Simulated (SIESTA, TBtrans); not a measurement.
# 5 atomic layers of CdS(001), S-terminated, between Al(100) leads (relaxed at zero bias, lead layers held): electron transport, first of a series, part 2 of 4

How does the conductance change along a series of junctions, the first being 5 atomic layers of CdS(001), S-terminated, between Al(100) leads (relaxed at zero bias, lead layers held)? The current runs along the third cell vector; the first and last atoms are layers of the leads.

SIESTA 5.4.2 and TBtrans 5.4.2; PBE, numerical atomic orbitals (DZP), PseudoDojo norm-conserving files converted to PSML; Green functions with half-infinite leads (the session's first sound run).

So far. Step 2 (Relaxing the channel): The path lists 9 of the run's 10 geometries; the energy of the last one is missing from the table. From the first geometry to the last the energy changes by -1.87 eV. Step 3 (Bulk run of the lead): SIESTA lists orbital radii in bohr. The longest on the lead's atoms, 7.97 bohr, is 4.22 Å, so two such orbitals overlap up to 8.43 Å; the nearest atoms of layers two apart are 10.30 Å apart.

## Step 4: Self-consistent junction, 0 V, 31 atoms, case layers 5

This step: PBE, numerical atomic orbitals (DZP), PseudoDojo norm-conserving files converted to PSML; periodic run of the junction (SIESTA 5.4.2).

System of this step: 5 atomic layers of CdS(001), S-terminated, between Al(100) leads as built, then relaxed. The cell holds 31 atoms: 26 Al, 3 S and 2 Cd. Cell: a = 4.040 Å, b = 4.040 Å, c = 32.746 Å, α = 90.0°, β = 90.0°, γ = 90.0°. Regions: left electrode layer, 8 atoms (8 Al); scattering region, 15 atoms (10 Al, 3 S and 2 Cd); right electrode layer, 8 atoms (8 Al). The structure's axis is c.

The junction runs as a periodic cell, and its Hamiltonian is saved for the transmission.

DEV.fdf

```
SystemLabel DEV
NumberOfAtoms 31
NumberOfSpecies 3
%block ChemicalSpeciesLabel
  1 13 Al
  2 16 S
  3 48 Cd
%endblock ChemicalSpeciesLabel
LatticeConstant 1.0 Ang
%block LatticeVectors
  4.040000 0.000000 0.000000
  0.000000 4.040000 0.000000
  0.000000 0.000000 32.746291
%endblock LatticeVectors
AtomicCoordinatesFormat Ang
%block AtomicCoordinatesAndAtomicSpecies
  0.000000 0.000000 1.010000 1
  2.020000 2.020000 1.010000 1
  2.020000 0.000000 3.030000 1
  0.000000 2.020000 3.030000 1
  0.000000 0.000000 5.050000 1
  2.020000 2.020000 5.050000 1
  2.020000 0.000000 7.070000 1
  0.000000 2.020000 7.070000 1
  -0.000000 -0.000000 8.889904 1
  2.020000 2.020000 8.997268 1
  2.020000 -0.000000 10.723604 1
  -0.000000 2.020000 10.861327 1
  -0.000000 0.000000 12.407776 2
  2.020000 -0.000000 13.939166 3
  2.020000 2.020000 15.371058 2
  0.000000 2.020000 16.806876 3
  -0.000000 -0.000000 18.347616 2
  2.020000 0.000000 19.906667 1
  0.000000 2.020000 20.056652 1
  0.000000 -0.000000 21.919840 1
  2.020000 2.020000 21.802432 1
  2.020000 -0.000000 23.814931 1
  0.000000 2.020000 23.808520 1
  0.000000 0.000000 25.676291 1
  2.020000 2.020000 25.676291 1
  2.020000 0.000000 27.696291 1
  0.000000 2.020000 27.696291 1
  0.000000 0.000000 29.716291 1
  2.020000 2.020000 29.716291 1
  2.020000 0.000000 31.736291 1
  0.000000 2.020000 31.736291 1
%endblock AtomicCoordinatesAndAtomicSpecies
XC.Functional GGA
XC.Authors PBE
PAO.BasisSize DZP
PAO.EnergyShift 0.01 Ry
PAO.SplitNorm 0.15
Mesh.Cutoff 250 Ry
ElectronicTemperature 300 K
Spin non-polarized
MaxSCFIterations 200
SCF.MustConverge true
SCF.DM.Tolerance 0.0001
SCF.H.Tolerance 0.001 eV
SCF.Mixer.Method Pulay
SCF.Mixer.Weight 0.05
SCF.Mixer.History 10
WriteMullikenPop 1
%block kgrid.MonkhorstPack
  6 0 0 0.0
  0 6 0 0.0
  0 0 2 0.0
%endblock kgrid.MonkhorstPack
%block TS.Elecs
  Left
  Right
%endblock TS.Elecs
%block TS.Elec.Left
  HS ELEC.TSHS
  DM-init bulk
  chemical-potential Left
  semi-inf-direction -A3
  electrode-position 1
  bulk true
  Eta 0.0001 eV
  Out-of-core true
  tbt.Out-of-core false
%endblock TS.Elec.Left
%block TS.Elec.Right
  HS ELEC.TSHS
  DM-init bulk
  chemical-potential Right
  semi-inf-direction +A3
  electrode-position end -1
  bulk true
  Eta 0.0001 eV
  Out-of-core true
  tbt.Out-of-core false
%endblock TS.Elec.Right
%block TS.ChemPots
  Left
  Right
%endblock TS.ChemPots
%block TS.ChemPot.Left
  mu V/2
  contour.eq
    begin
      C-Left
      T-Left
    end
%endblock TS.ChemPot.Left
%block TS.Contour.C-Left
  part circle
  from -130.0 eV + V/2 to -10 kT + V/2
  points 40
  method g-legendre
%endblock TS.Contour.C-Left
%block TS.Contour.T-Left
  part tail
  from prev to inf
  points 10
  method g-fermi
%endblock TS.Contour.T-Left
%block TS.ChemPot.Right
  mu -V/2
  contour.eq
    begin
      C-Right
      T-Right
    end
%endblock TS.ChemPot.Right
%block TS.Contour.C-Right
  part circle
  from -130.0 eV - V/2 to -10 kT - V/2
  points 40
  method g-legendre
%endblock TS.Contour.C-Right
%block TS.Contour.T-Right
  part tail
  from prev to inf
  points 10
  method g-fermi
%endblock TS.Contour.T-Right
TS.Elecs.Neglect.Principal true
TS.Contours.Eq.Pole 2.5 eV
%block TS.Contours.nEq
  neq
%endblock TS.Contours.nEq
%block TS.Contour.nEq.neq
  part line
  from -|V|/2 - 5 kT to |V|/2 + 5 kT
  delta 0.02 eV
  method mid-rule
%endblock TS.Contour.nEq.neq
Diag.ParallelOverK true
SaveElectrostaticPotential true
DM.UseSaveDM true
SolutionMethod diagon
TS.HS.Save true
```

The run is started by

```
$ OMP_NUM_THREADS=1 mpirun -n 4 siesta DEV.fdf > s0.scf0.out
```

What it wrote:

```text
[set-up: chosen lines alone; mixer, timer, moment and ruler lines and repeats of a warning are left out throughout]
                           *  WELCOME TO SIESTA  *
reinit: Reading from file DEV.fdf
reinit: System Label: DEV
Semicore shell(s) with  8 electrons included in the valence for Cd
# WARNING: This information might be incomplete!
siesta: System type = bulk
initatomlists: Number of atoms, orbitals, and projectors:     31   415   558
redata: Spin configuration                          = none
redata: Mesh Cutoff                                 =   250.0000 Ry
redata: Max. number of SCF Iter                     =      200
Total number of electrons:   136.000000
siesta: k-grid: Number of k-points = 46
Attempting to read DM from file... Failed...
InitMesh: MESH = 40 x 40 x 320 = 512000
InitMesh: Mesh cutoff (required, used) =   250.000   263.923 Ry
[...]
iscf     Eharris(eV)        E_KS(eV)     FreeEng(eV)     dDmax    Ef(eV) dHmax(eV)
   scf:    1   -11669.591913   -11971.112418   -11971.143311  1.805934 -4.348349 78.825877
   scf:    2    -8816.347266   -11146.671399   -11146.698279  0.448980 -4.013724189.575496
   scf:    3   -11902.174771   -12063.429797   -12063.463899  0.368096 -4.088866 30.107532
   scf:    4   -12077.743216   -12073.276609   -12073.310354  0.061432 -4.022413 15.272494
   scf:    5   -12073.362905   -12074.010975   -12074.043820  0.021138 -4.011274 13.269326
   scf:    6   -12077.260777   -12076.430095   -12076.462132  0.088533 -3.974240  4.021861
   scf:    7   -12073.492142   -12076.284207   -12076.314741  0.116441 -4.006264  9.019510
   scf:    8   -12077.620650   -12077.771211   -12077.802427  0.042492 -3.990158  1.516315
   scf:    9   -12074.583864   -12076.686085   -12076.717445  0.046244 -3.992340  6.721529
   scf:   10   -12078.015022   -12077.903272   -12077.933897  0.035502 -4.016236  0.454644
   scf:   11   -12077.709594   -12077.839748   -12077.870560  0.010630 -4.013961  1.756435
   scf:   12   -12077.940950   -12077.905144   -12077.935736  0.008345 -4.022298  0.648358
   scf:   13   -12077.860364   -12077.903911   -12077.934262  0.011042 -4.034239  0.814091
   scf:   14   -12077.918184   -12077.916972   -12077.947440  0.003382 -4.034286  0.044110
   scf:   15   -12077.917621   -12077.917319   -12077.947804  0.001622 -4.036687  0.037952
   scf:   16   -12077.917755   -12077.917557   -12077.948060  0.001940 -4.039607  0.022046
   scf:   17   -12077.917653   -12077.917606   -12077.948107  0.000254 -4.040027  0.023372
   scf:   18   -12077.917712   -12077.917661   -12077.948158  0.000372 -4.040637  0.024410
   scf:   19   -12077.917831   -12077.917753   -12077.948234  0.000817 -4.041971  0.004178
   scf:   20   -12077.917776   -12077.917765   -12077.948243  0.000213 -4.042250  0.003213
   scf:   21   -12077.917778   -12077.917772   -12077.948246  0.000151 -4.042423  0.002364
   scf:   22   -12077.917782   -12077.917777   -12077.948248  0.000137 -4.042598  0.001337
   scf:   23   -12077.917783   -12077.917780   -12077.948249  0.000086 -4.042681  0.000944
SCF Convergence by DM+H criterion
max |DM_out - DM_in|         :     0.0000863032
max |H_out - H_in|      (eV) :     0.0009438970
SCF cycle converged after 23 iterations
[...]
siesta: E_KS(eV) =           -12077.9178
[...]
Max    0.634398    constrained
[...]
siesta: Final energy (eV):
siesta:  Band Struct. =   -2460.130132
siesta:       Kinetic =    4285.728537
siesta:       Hartree =   17386.690030
siesta:         Edftu =       0.000000
siesta:       Eso     =       0.000000
siesta:    Ext. field =       0.000000
siesta:         Exch. =   -2143.926004
siesta:         Corr. =    -207.467714
siesta:     Bulk bias =       0.000000
siesta:   Exch.-corr. =   -2351.393718
siesta:  Ion-electron =  -39346.447768
siesta:       Ion-ion =    7947.505139
siesta:       Ekinion =       0.000000
siesta: D3 dispersion =       0.000000
siesta:         Total =  -12077.917780
siesta:         Fermi =      -4.042681
siesta: Atomic forces (eV/Ang):
siesta:      1   -0.000000   -0.000000   -0.000882
siesta:      2    0.000000   -0.000000    0.015970
siesta:      3    0.000000   -0.000000    0.018165
siesta:      4   -0.000000    0.000000    0.002728
siesta:      5   -0.000000    0.000000   -0.147954
siesta:      6    0.000000    0.000000   -0.007552
siesta:      7   -0.000000   -0.000000   -0.562476
siesta:      8    0.000000    0.000000   -0.597445
siesta:      9    0.000000   -0.000000    0.081712
siesta:     10   -0.000000    0.000000    0.079436
siesta:     11    0.000000   -0.000000   -0.123269
siesta:     12    0.000000   -0.000000   -0.137207
siesta:     13    0.000000    0.000000    0.533853
siesta:     14   -0.000000   -0.000000    0.125010
siesta:     15    0.000000    0.000000    0.027370
siesta:     16    0.000000    0.000000   -0.066041
siesta:     17   -0.000000    0.000000   -0.445487
siesta:     18    0.000000    0.000000    0.249635
siesta:     19   -0.000000   -0.000000    0.243774
siesta:     20    0.000000    0.000000   -0.019146
siesta:     21   -0.000000    0.000000    0.002264
siesta:     22    0.000000    0.000000   -0.272589
siesta:     23   -0.000000   -0.000000   -0.236048
siesta:     24    0.000000    0.000000    0.634398
siesta:     25   -0.000000   -0.000000    0.498433
siesta:     26    0.000000    0.000000    0.044473
siesta:     27   -0.000000   -0.000000    0.023278
siesta:     28    0.000000    0.000000    0.038773
siesta:     29    0.000000    0.000000    0.033358
siesta:     30   -0.000000    0.000000   -0.015999
siesta:     31   -0.000000    0.000000   -0.021068
siesta: ----------------------------------------
siesta:    Tot    0.000000    0.000000   -0.000532
[...]
WARNING: BASIS_ENTHALPY and BASIS_HARRIS_ENTHALPY files are deprecated. They will be removed in future releases.
[...]
Mulliken Atomic Populations:
Atom #   charge [q] valence [e]  Species
     1    -0.003789    3.003789  Al
     2    -0.003321    3.003321  Al
     3    -0.003931    3.003931  Al
     4    -0.003714    3.003714  Al
     5    -0.005399    3.005399  Al
     6    -0.018693    3.018693  Al
     7     0.047371    2.952629  Al
     8     0.040027    2.959973  Al
     9     0.120920    2.879080  Al
    10     0.051264    2.948736  Al
    11    -0.150532    3.150532  Al
    12    -0.199120    3.199120  Al
    13    -0.025319    6.025319  S
    14     0.262407   19.737593  Cd
    15    -0.222929    6.222929  S
    16     0.262080   19.737920  Cd
    17    -0.025269    6.025269  S
    18    -0.201353    3.201353  Al
    19    -0.145208    3.145208  Al
    20     0.091082    2.908918  Al
    21     0.037987    2.962013  Al
    22     0.040125    2.959875  Al
    23     0.056778    2.943222  Al
    24     0.028851    2.971149  Al
    25     0.015710    2.984290  Al
    26    -0.015007    3.015007  Al
    27    -0.017604    3.017604  Al
    28    -0.005115    3.005115  Al
    29    -0.004549    3.004549  Al
    30    -0.001893    3.001893  Al
    31    -0.001858    3.001858  Al
--------------------
 Total     0.000000
[...]
Job completed
Job completed
```

The job ended after 2.3 min (4 MPI ranks of Arm Neoverse V2, shared host; peak memory 1.6 GiB).

Numbers from this step:

| Quantity | Value |
| --- | --- |
| free energy | -12077.9482 eV |
| Fermi energy | -4.043 eV |
| orbitals | 415 |
| lead step | -0.1112 eV |

This run is periodic; the leads' self-energies come in only at the next step. Counted from each run's Fermi level, the end layer's on-site energies lie 0.11 eV from those of the bulk electrode, a step that scatters a little. The largest force on an atom between the electrode layers is 0.53 eV/Å.

(Part 2 of 4 ends here.)

[Logs are printed without paths, hosts, clocks, repeated set-up lines and the standing remarks that a program may print on its own settings, such as how far it seeks lower states.]

[Hosts, paths, dates, database ids (printed as entryN), source tags and the programs' standing remarks are cut or masked in the printed files.]

[The hand estimate by Mott's formula is printed only where it lies within 25 % of the full integral.]
